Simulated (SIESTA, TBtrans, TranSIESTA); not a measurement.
# Transport through 7 atomic layers of Si(001) between NiSi2(001) leads (relaxed at zero bias, lead layers held), part 3 of 4

A study of how the conductance of 7 atomic layers of Si(001) between NiSi2(001) leads (relaxed at zero bias, lead layers held) changes with the level of theory. The current runs along the third cell vector; the first and last atoms are layers of the leads.

SIESTA 5.4.2, TranSIESTA 5.4.2 and TBtrans 5.4.2; PBE, numerical atomic orbitals (DZP), PseudoDojo norm-conserving files converted to PSML; other levels are named step by step (the session's first sound run).

So far, transmission at the Fermi level: step 5 (transmission at zero bias) 0.127. Also open channels of the lead: step 5 0.984.

### 6. The junction at zero bias, case periodic cell

This step: PBE, numerical atomic orbitals (DZP), PseudoDojo norm-conserving files converted to PSML; periodic run of the junction (SIESTA 5.4.2).

Changed here: periodic cell. A periodic run needs no contour and no self-energies in its cycle; at zero bias it agrees with the open one where the leads screen well.

The input, DEV.fdf:

```
SystemLabel DEV
NumberOfAtoms 45
NumberOfSpecies 2
%block ChemicalSpeciesLabel
  1 28 Ni
  2 14 Si
%endblock ChemicalSpeciesLabel
LatticeConstant 1.0 Ang
%block LatticeVectors
  3.846661 0.000000 0.000000
  0.000000 3.846661 0.000000
  0.000000 0.000000 43.805500
%endblock LatticeVectors
AtomicCoordinatesFormat Ang
%block AtomicCoordinatesAndAtomicSpecies
  0.000000 0.000000 0.680000 1
  1.923330 0.000000 2.040000 2
  0.000000 1.923330 2.040000 2
  1.923330 1.923330 3.400000 1
  1.923330 0.000000 4.760000 2
  0.000000 1.923330 4.760000 2
  0.000000 0.000000 6.120000 1
  1.923330 0.000000 7.480000 2
  0.000000 1.923330 7.480000 2
  1.923330 1.923330 8.840000 1
  1.923330 0.000000 10.200000 2
  0.000000 1.923330 10.200000 2
  -0.000001 -0.000000 11.542083 1
  1.923330 -0.000000 12.871942 2
  -0.000000 1.923330 12.881166 2
  1.923330 1.923330 14.240451 1
  1.923330 -0.000000 15.475333 2
  -0.000000 1.923330 15.678138 2
  -0.000000 -0.000000 17.153340 2
  1.923330 -0.000000 18.550991 2
  1.923330 1.923330 19.887146 2
  -0.000000 1.923330 21.222787 2
  -0.000000 -0.000000 22.558443 2
  1.923330 -0.000000 23.894577 2
  1.923331 1.923330 25.292234 2
  1.923330 -0.000000 26.969865 2
  0.000001 1.923332 26.767774 2
  -0.000000 0.000000 28.205742 1
  1.923330 -0.000000 29.575244 2
  -0.000000 1.923330 29.568016 2
  1.923330 1.923330 30.907328 1
  1.923330 -0.000000 32.253149 2
  -0.000000 1.923330 32.263112 2
  0.000000 0.000000 33.605500 1
  1.923330 0.000000 34.965500 2
  0.000000 1.923330 34.965500 2
  1.923330 1.923330 36.325500 1
  1.923330 0.000000 37.685500 2
  0.000000 1.923330 37.685500 2
  0.000000 0.000000 39.045500 1
  1.923330 0.000000 40.405500 2
  0.000000 1.923330 40.405500 2
  1.923330 1.923330 41.765500 1
  1.923330 0.000000 43.125500 2
  0.000000 1.923330 43.125500 2
%endblock AtomicCoordinatesAndAtomicSpecies
XC.Functional GGA
XC.Authors PBE
PAO.BasisSize DZP
PAO.EnergyShift 0.01 Ry
PAO.SplitNorm 0.15
Mesh.Cutoff 300 Ry
ElectronicTemperature 300 K
Spin non-polarized
MaxSCFIterations 200
SCF.MustConverge true
SCF.DM.Tolerance 0.0001
SCF.H.Tolerance 0.001 eV
SCF.Mixer.Method Pulay
SCF.Mixer.Weight 0.05
SCF.Mixer.History 10
WriteMullikenPop 1
%block kgrid.MonkhorstPack
  8 0 0 0.0
  0 8 0 0.0
  0 0 2 0.0
%endblock kgrid.MonkhorstPack
%block TS.Elecs
  Left
  Right
%endblock TS.Elecs
%block TS.Elec.Left
  HS ELEC.TSHS
  DM-init bulk
  chemical-potential Left
  semi-inf-direction -A3
  electrode-position 1
  bulk true
  Eta 0.0001 eV
  Out-of-core true
  tbt.Out-of-core false
%endblock TS.Elec.Left
%block TS.Elec.Right
  HS ELEC.TSHS
  DM-init bulk
  chemical-potential Right
  semi-inf-direction +A3
  electrode-position end -1
  bulk true
  Eta 0.0001 eV
  Out-of-core true
  tbt.Out-of-core false
%endblock TS.Elec.Right
%block TS.ChemPots
  Left
  Right
%endblock TS.ChemPots
%block TS.ChemPot.Left
  mu V/2
  contour.eq
    begin
      C-Left
      T-Left
    end
%endblock TS.ChemPot.Left
%block TS.Contour.C-Left
  part circle
  from -130.0 eV + V/2 to -10 kT + V/2
  points 40
  method g-legendre
%endblock TS.Contour.C-Left
%block TS.Contour.T-Left
  part tail
  from prev to inf
  points 10
  method g-fermi
%endblock TS.Contour.T-Left
%block TS.ChemPot.Right
  mu -V/2
  contour.eq
    begin
      C-Right
      T-Right
    end
%endblock TS.ChemPot.Right
%block TS.Contour.C-Right
  part circle
  from -130.0 eV - V/2 to -10 kT - V/2
  points 40
  method g-legendre
%endblock TS.Contour.C-Right
%block TS.Contour.T-Right
  part tail
  from prev to inf
  points 10
  method g-fermi
%endblock TS.Contour.T-Right
TS.Elecs.Neglect.Principal true
TS.Contours.Eq.Pole 2.5 eV
%block TS.Contours.nEq
  neq
%endblock TS.Contours.nEq
%block TS.Contour.nEq.neq
  part line
  from -|V|/2 - 5 kT to |V|/2 + 5 kT
  delta 0.02 eV
  method mid-rule
%endblock TS.Contour.nEq.neq
Diag.ParallelOverK true
SaveElectrostaticPotential true
DM.UseSaveDM true
SolutionMethod diagon
TS.HS.Save true
```

Started as:

```bash
$ OMP_NUM_THREADS=1 mpirun -n 8 siesta DEV.fdf > periodic.scf0.out
```

The program printed:

```text
[...]
initatomlists: Number of atoms, orbitals, and projectors:     45   657   810
siesta: k-grid: Number of k-points = 77
Attempting to read DM from file... Failed...
InitMesh: MESH = 48 x 48 x 480 = 1105920
[...]
iscf     Eharris(eV)        E_KS(eV)     FreeEng(eV)     dDmax    Ef(eV) dHmax(eV)
[...]
scf:   26   -58580.144789   -58580.144782   -58580.182128  0.000125 -3.753202  0.001756
   scf:   27   -58580.144782   -58580.144782   -58580.182129  0.000059 -3.753179  0.001381
   scf:   28   -58580.144783   -58580.144782   -58580.182129  0.000013 -3.753167  0.001017
   scf:   29   -58580.144783   -58580.144783   -58580.182129  0.000034 -3.753150  0.000500
[...]
SCF Convergence by DM+H criterion
max |DM_out - DM_in|         :     0.0000342903
max |H_out - H_in|      (eV) :     0.0005000790
SCF cycle converged after 29 iterations
siesta:         Total =  -58580.144783
siesta:         Fermi =      -3.753150
Job completed
```

Elapsed: 5.4 min, on 8 MPI ranks of Arm Neoverse V2, shared host; peak memory 3 GiB.

Counted from each run's Fermi level, the end layer's on-site energies lie 0.012 eV from those of the bulk electrode, a small step on average.

### 7. Transmission at zero bias, case periodic cell

This step: PBE, numerical atomic orbitals (DZP), PseudoDojo norm-conserving files converted to PSML; Hamiltonian of the periodic cell between leads' self-energies (TBtrans 5.4.2).

The input, TBT.fdf:

```
TS.Voltage 0 eV
TBT.HS DEV.TSHS
%block TBT.k
  14 0 0 0.0
  0 14 0 0.0
  0 0 1 0.0
%endblock TBT.k
%block TBT.Contour.line
  from -0.62 eV to 0.62 eV
  delta 0.04 eV
  method mid-rule
%endblock TBT.Contour.line
TBT.T.Bulk true
TBT.DOS.Gf true
TBT.T.Eig 0
TBT.Elecs.Eta 0.0001 eV
%include DEV.fdf
```

Started as:

```bash
$ OMP_NUM_THREADS=1 mpirun -n 8 tbtrans TBT.fdf > periodic.tbt0.out
```

The program printed:

```text
[set-up: chosen lines alone; mixer, timer, moment and ruler lines and repeats of a warning are left out throughout]
                           *  WELCOME TO TBtrans  *
reinit: Reading from file TBT.fdf
reinit: System Label: DEV
tbt: Number of transport k-points = 100
tbt: Electronic temperature (reference)             =  300.0000 K
tbt: No applied bias
tbt:           >> Electrodes <<
tbt: >> Left
tbt:   Chemical shift                               =    0.000000 eV
tbt:   Electronic temperature                       =  300.000000 K
[...]
tbt:   Chemical shift                               =    0.000000 eV
tbt:   Electronic temperature                       =  300.000000 K
tbt:   Electrode self-energy imaginary Eta          =  0.1000E-03 eV
ts:              >> TBtrans contour <<
 Left principal cell is perfect!
 Right principal cell is perfect!
Region (21): [A]-device
  [ 13 -- 33 ]
  [ 1 -- 12 ]
  [ 13 -- 19 ]
  [ 34 -- 45 ]
Region (3): [TRI] device region
tbt: [memory] sum of electrode and sparse: 25.407 MB
tbt: Estimated file size of DEV.TBT.nc: 7.815 MB
[...]
Currents (ensure entire Fermi function window):
Left -> Right, V [V] / I [A]:  0.00000     V /  0.00000     A
Left -> Right, V [V] / P [W]:  0.00000     V /  0.00000     W
```

Elapsed: 2.8 min, on 8 MPI ranks; peak memory 0.56 GiB.

One spin. Transmission against energy, zero at the Fermi level:

```csv
energy (eV),transmission
-0.600,0.111
-0.560,0.109
-0.520,0.101
-0.480,0.0919
-0.440,0.0851
-0.400,0.0796
-0.360,0.101
-0.320,0.0956
-0.280,0.115
-0.240,0.109
-0.200,0.115
-0.160,0.127
-0.120,0.147
-0.080,0.160
-0.040,0.141
0.000,0.135
0.040,0.141
0.080,0.133
0.120,0.102
0.160,0.150
0.200,0.125
0.240,0.124
0.280,0.145
0.320,0.142
0.360,0.165
0.400,0.185
0.440,0.198
0.480,0.209
0.520,0.241
0.560,0.237
0.600,0.249
```

The conductance is 0.139 G0, within 0.5 % of that of the case PBE, DZP. Per area that is a resistance of 0.0137 Ω µm², or 11.8 fΩ m² once the contact resistance of the lead's 0.9904 channels (thermal mean) is taken off.

### 8. Self-consistent junction, 0 V, case basis SZP, periodic cell

This step: PBE, numerical atomic orbitals (SZP), PseudoDojo norm-conserving files converted to PSML; periodic run of the junction (SIESTA 5.4.2).

Changed here: basis SZP, periodic cell. A smaller basis is cheaper as a rule and a larger one more complete; the conductance shows what that is worth. The electrode was run again at this level first.

DEV.fdf, as its differences from that of step 6:

```diff
@@ -63,3 +63,3 @@
 XC.Authors PBE
-PAO.BasisSize DZP
+PAO.BasisSize SZP
 PAO.EnergyShift 0.01 Ry
```

Started as:

```bash
$ OMP_NUM_THREADS=1 mpirun -n 8 siesta DEV.fdf > szp.scf0.out
```

The program printed:

```text
[...]
initatomlists: Number of atoms, orbitals, and projectors:     45   453   810
siesta: k-grid: Number of k-points = 77
Attempting to read DM from file... Failed...
InitMesh: MESH = 48 x 48 x 480 = 1105920
[...]
iscf     Eharris(eV)        E_KS(eV)     FreeEng(eV)     dDmax    Ef(eV) dHmax(eV)
[...]
scf:   25   -58568.155356   -58568.155351   -58568.190061  0.000077 -3.730218  0.002030
   scf:   26   -58568.155353   -58568.155352   -58568.190061  0.000019 -3.730278  0.001216
   scf:   27   -58568.155357   -58568.155354   -58568.190062  0.000023 -3.730289  0.001110
   scf:   28   -58568.155364   -58568.155359   -58568.190063  0.000043 -3.730281  0.000693
[...]
SCF Convergence by DM+H criterion
max |DM_out - DM_in|         :     0.0000432362
max |H_out - H_in|      (eV) :     0.0006928477
SCF cycle converged after 28 iterations
siesta:         Total =  -58568.155359
siesta:         Fermi =      -3.730281
Job completed
```

It took 2.2 min on 8 MPI ranks; peak memory 2.5 GiB.

Counted from each run's Fermi level, the end layer's on-site energies lie 0.028 eV from those of the bulk electrode, a small step on average. The largest force on an atom between the electrode layers is 0.56 eV/Å.

### 9. Transmission at zero bias, case basis SZP, periodic cell

This step: PBE, numerical atomic orbitals (SZP), PseudoDojo norm-conserving files converted to PSML; Hamiltonian of the periodic cell between leads' self-energies (TBtrans 5.4.2).

TBT.fdf is that of step 7.

Started as:

```bash
$ OMP_NUM_THREADS=1 mpirun -n 8 tbtrans TBT.fdf > szp.tbt0.out
```

The program printed:

```text
[set-up: chosen lines alone; mixer, timer, moment and ruler lines and repeats of a warning are left out throughout]
                           *  WELCOME TO TBtrans  *
reinit: Reading from file TBT.fdf
reinit: System Label: DEV
tbt: Number of transport k-points = 100
tbt: Electronic temperature (reference)             =  300.0000 K
tbt: No applied bias
tbt:           >> Electrodes <<
tbt: >> Left
tbt:   Chemical shift                               =    0.000000 eV
tbt:   Electronic temperature                       =  300.000000 K
[...]
tbt:   Chemical shift                               =    0.000000 eV
tbt:   Electronic temperature                       =  300.000000 K
tbt:   Electrode self-energy imaginary Eta          =  0.1000E-03 eV
ts:              >> TBtrans contour <<
 Left principal cell is perfect!
 Right principal cell is perfect!
Region (21): [A]-device
  [ 13 -- 33 ]
  [ 1 -- 12 ]
  [ 13 -- 19 ]
  [ 34 -- 45 ]
Region (3): [TRI] device region
tbt: [memory] sum of electrode and sparse: 16.720 MB
tbt: Estimated file size of DEV.TBT.nc: 5.402 MB
[...]
Currents (ensure entire Fermi function window):
Left -> Right, V [V] / I [A]:  0.00000     V /  0.00000     A
Left -> Right, V [V] / P [W]:  0.00000     V /  0.00000     W
```

Wall time 57 s (8 MPI ranks); peak memory 0.46 GiB.

One spin. Table of transmission by energy, zero at the Fermi level:

energy (eV), transmission and a bar from the least value:
```
   -0.600      0.093 #####
   -0.560      0.089 ####
   -0.520      0.086 ####
   -0.480      0.076 ##
   -0.440      0.072 #
   -0.400      0.066 
   -0.360      0.079 ##
   -0.320      0.095 #####
   -0.280      0.099 ######
   -0.240      0.093 #####
   -0.200      0.087 ####
   -0.160      0.090 ####
   -0.120      0.085 ###
   -0.080      0.088 ####
   -0.040      0.129 ############
    0.000      0.140 ##############
    0.040      0.133 ############
    0.080      0.135 #############
    0.120      0.135 #############
    0.160      0.100 ######
    0.200      0.124 ###########
    0.240      0.117 #########
    0.280      0.128 ###########
    0.320      0.146 ###############
    0.360      0.143 ##############
    0.400      0.166 ##################
    0.440      0.182 #####################
    0.480      0.196 ########################
    0.520      0.212 ###########################
    0.560      0.215 ############################
    0.600      0.229 ##############################
```

The conductance is 0.130 G0, 6.6 % under that of the case PBE, DZP. Per area that is a resistance of 0.0147 Ω µm², or 12.8 fΩ m² once the contact resistance of the lead's 1.003 channels (thermal mean) is taken off.

### 10. Self-consistent junction, 0 V, case functional LDA, periodic cell

This step: LDA, numerical atomic orbitals (DZP), PseudoDojo norm-conserving files converted to PSML; periodic run of the junction (SIESTA 5.4.2).

Changed here: functional LDA, periodic cell. The functional moves the levels of the channel against the Fermi level. The electrode was run again at this level first.

DEV.fdf, as its differences from that of step 8:

```diff
@@ -61,5 +61,5 @@
 %endblock AtomicCoordinatesAndAtomicSpecies
-XC.Functional GGA
-XC.Authors PBE
-PAO.BasisSize SZP
+XC.Functional LDA
+XC.Authors PW92
+PAO.BasisSize DZP
 PAO.EnergyShift 0.01 Ry
```

Started as:

```bash
$ OMP_NUM_THREADS=1 mpirun -n 8 siesta DEV.fdf > lda.scf0.out
```

The program printed:

```text
[...]
initatomlists: Number of atoms, orbitals, and projectors:     45   657   810
siesta: k-grid: Number of k-points = 77
Attempting to read DM from file... Failed...
InitMesh: MESH = 48 x 48 x 480 = 1105920
[...]
iscf     Eharris(eV)        E_KS(eV)     FreeEng(eV)     dDmax    Ef(eV) dHmax(eV)
[...]
scf:   25   -58571.789267   -58571.789259   -58571.825474  0.000110 -4.015262  0.002632
   scf:   26   -58571.789267   -58571.789263   -58571.825476  0.000068 -4.015273  0.001462
   scf:   27   -58571.789266   -58571.789265   -58571.825477  0.000035 -4.015273  0.001273
   scf:   28   -58571.789267   -58571.789266   -58571.825478  0.000061 -4.015274  0.000981
[...]
SCF Convergence by DM+H criterion
max |DM_out - DM_in|         :     0.0000612231
max |H_out - H_in|      (eV) :     0.0009813349
SCF cycle converged after 28 iterations
siesta:         Total =  -58571.789266
siesta:         Fermi =      -4.015274
Job completed
```

It took 5.5 min on 8 MPI ranks; peak memory 3 GiB.

Counted from each run's Fermi level, the end layer's on-site energies lie 0.0055 eV from those of the bulk electrode, a small step on average. The largest force on an atom between the electrode layers is 0.40 eV/Å.

### 11. T(E) at 0 V, case functional LDA, periodic cell

This step: LDA, numerical atomic orbitals (DZP), PseudoDojo norm-conserving files converted to PSML; Hamiltonian of the periodic cell between leads' self-energies (TBtrans 5.4.2).

TBT.fdf is that of step 9.

Started as:

```bash
$ OMP_NUM_THREADS=1 mpirun -n 8 tbtrans TBT.fdf > lda.tbt0.out
```

The program printed:

```text
[set-up: chosen lines alone; mixer, timer, moment and ruler lines and repeats of a warning are left out throughout]
                           *  WELCOME TO TBtrans  *
reinit: Reading from file TBT.fdf
reinit: System Label: DEV
tbt: Number of transport k-points = 100
tbt: Electronic temperature (reference)             =  300.0000 K
tbt: No applied bias
tbt:           >> Electrodes <<
tbt: >> Left
tbt:   Chemical shift                               =    0.000000 eV
tbt:   Electronic temperature                       =  300.000000 K
[...]
tbt:   Chemical shift                               =    0.000000 eV
tbt:   Electronic temperature                       =  300.000000 K
tbt:   Electrode self-energy imaginary Eta          =  0.1000E-03 eV
ts:              >> TBtrans contour <<
 Left principal cell is perfect!
 Right principal cell is perfect!
Region (21): [A]-device
  [ 13 -- 33 ]
  [ 1 -- 12 ]
  [ 13 -- 19 ]
  [ 34 -- 45 ]
Region (3): [TRI] device region
tbt: [memory] sum of electrode and sparse: 25.418 MB
tbt: Estimated file size of DEV.TBT.nc: 7.815 MB
[...]
Currents (ensure entire Fermi function window):
Left -> Right, V [V] / I [A]:  0.00000     V /  0.00000     A
Left -> Right, V [V] / P [W]:  0.00000     V /  0.00000     W
```

Elapsed: 2.8 min, on 8 MPI ranks; peak memory 0.56 GiB.

One spin. The transmission by energy, zero at the Fermi level:

```csv
energy (eV),transmission
-0.600,0.123
-0.560,0.117
-0.520,0.107
-0.480,0.100
-0.440,0.0909
-0.400,0.0765
-0.360,0.107
-0.320,0.124
-0.280,0.117
-0.240,0.111
-0.200,0.138
-0.160,0.155
-0.120,0.149
-0.080,0.155
-0.040,0.124
0.000,0.139
0.040,0.141
0.080,0.125
0.120,0.121
0.160,0.149
0.200,0.123
0.240,0.131
0.280,0.148
0.320,0.153
0.360,0.176
0.400,0.189
0.440,0.204
0.480,0.229
0.520,0.249
0.560,0.247
0.600,0.261
```

The conductance is 0.136 G0, 2.5 % under that of the case PBE, DZP. Per area that is a resistance of 0.0140 Ω µm², or 12.1 fΩ m² once the contact resistance of the lead's 1.008 channels (thermal mean) is taken off.

### 12. The junction at zero bias

This step: PBE, numerical atomic orbitals (DZP), PseudoDojo norm-conserving files converted to PSML; periodic run of the junction (SIESTA 5.4.2).

 The transverse mesh named in this case acts in the transmission step alone.

DEV.fdf, as its differences from that of step 10:

```diff
@@ -61,4 +61,4 @@
 %endblock AtomicCoordinatesAndAtomicSpecies
-XC.Functional LDA
-XC.Authors PW92
+XC.Functional GGA
+XC.Authors PBE
 PAO.BasisSize DZP
```

Started as:

```bash
$ OMP_NUM_THREADS=1 mpirun -n 8 siesta DEV.fdf > dense.scf0.out
```

The program printed:

```text
[...]
initatomlists: Number of atoms, orbitals, and projectors:     45   657   810
siesta: k-grid: Number of k-points = 77
Attempting to read DM from file... Failed...
InitMesh: MESH = 48 x 48 x 480 = 1105920
[...]
iscf     Eharris(eV)        E_KS(eV)     FreeEng(eV)     dDmax    Ef(eV) dHmax(eV)
[...]
scf:   26   -58580.144789   -58580.144782   -58580.182128  0.000125 -3.753202  0.001756
   scf:   27   -58580.144782   -58580.144782   -58580.182129  0.000059 -3.753179  0.001381
   scf:   28   -58580.144783   -58580.144782   -58580.182129  0.000013 -3.753167  0.001017
   scf:   29   -58580.144783   -58580.144783   -58580.182129  0.000034 -3.753150  0.000500
[...]
SCF Convergence by DM+H criterion
max |DM_out - DM_in|         :     0.0000342903
max |H_out - H_in|      (eV) :     0.0005000790
SCF cycle converged after 29 iterations
siesta:         Total =  -58580.144783
siesta:         Fermi =      -3.753150
Job completed
```

Run time: 5.8 min. Hardware: 8 MPI ranks; peak memory 3 GiB.

Counted from each run's Fermi level, the end layer's on-site energies lie 0.012 eV from those of the bulk electrode, a small step on average.

(Part 3 of 4 ends here.)

[Logs are printed without paths, hosts, clocks, repeated set-up lines and the standing remarks that a program may print on its own settings, such as how far it seeks lower states.]

[Hosts, paths, dates, database ids (printed as entryN), source tags and the programs' standing remarks are cut or masked in the printed files.]

[The hand estimate by Mott's formula is printed only where it lies within 25 % of the full integral.]
